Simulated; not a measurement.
Entries from a set of simulations; values are calculated unless marked as measured.

```
Sr3SnO (model cell, started as antiperovskite): phonons and vibrational spectra
1.0
     5.09224    0.00000    0.00000
     0.00000    5.09224    0.00000
     0.00000    0.00000    5.09224
Sn O Sr
1 1 3
Direct
  0.00000 0.00000 0.00000
  0.50000 0.50000 0.50000
  0.50000 0.50000 0.00000
  0.50000 0.00000 0.50000
  0.00000 0.50000 0.50000
# method: DFT PBEsol, scalar-relativistic, plane waves, PAW; PAW set soft_1
# program: unnamed code
# settings of one run: cutoff 420 eV, 8×8×8 k-mesh, 2×2×2 q-mesh, Methfessel-Paxton occupations, smearing width 0.2 eV, PAW set soft 1
# cost: 2 runs, 6.3 min in all on 4 threads of Arm Neoverse V1, shared host (the runs of this entry)
# notes: With no gap, or one that is small against the smearing, the frequencies hang on the k mesh and the smearing, most of all near Kohn anomalies. Spin-orbit coupling is left out, which can matter for the heavy elements here. The PAW files were made for PBE and serve the other functionals too. The starting cell was built on a prototype and not taken from a measurement, so the phase need not exist. These are harmonic frequencies at zero temperature: anharmonic shifts, linewidths and thermal expansion are left out.
# space group (within 0.01 Å): Pm-3m
# volume per atom: 26.4 Å³
# electronic character: no gap on this mesh
# highest optical mode at the zone centre (no LO-TO term): 247 cm⁻¹
# lowest optical zone-centre mode: 85.4 cm⁻¹
# lowest mode on the q mesh (acoustic modes at Γ apart): 29.8 cm⁻¹
# highest frequency on the path or at a solved wavevector: 346 cm⁻¹
# zero-point energy per atom: 26 meV
# heat capacity at 300 K: 23.8 J/(mol atoms K)
# vibrational entropy at 300 K: 39.6 J/(mol atoms K)
# Debye temperature (second moment): 302 K
# imaginary modes on the 2×2×2 q mesh: none
```

[Logs are printed without paths, hosts, clocks, repeated set-up lines and the standing remarks that a program may print on its own settings, such as how far it seeks lower states.]

[Hosts, paths, dates, database ids (printed as entryN), source tags and the programs' standing remarks are cut or masked in the printed files.]
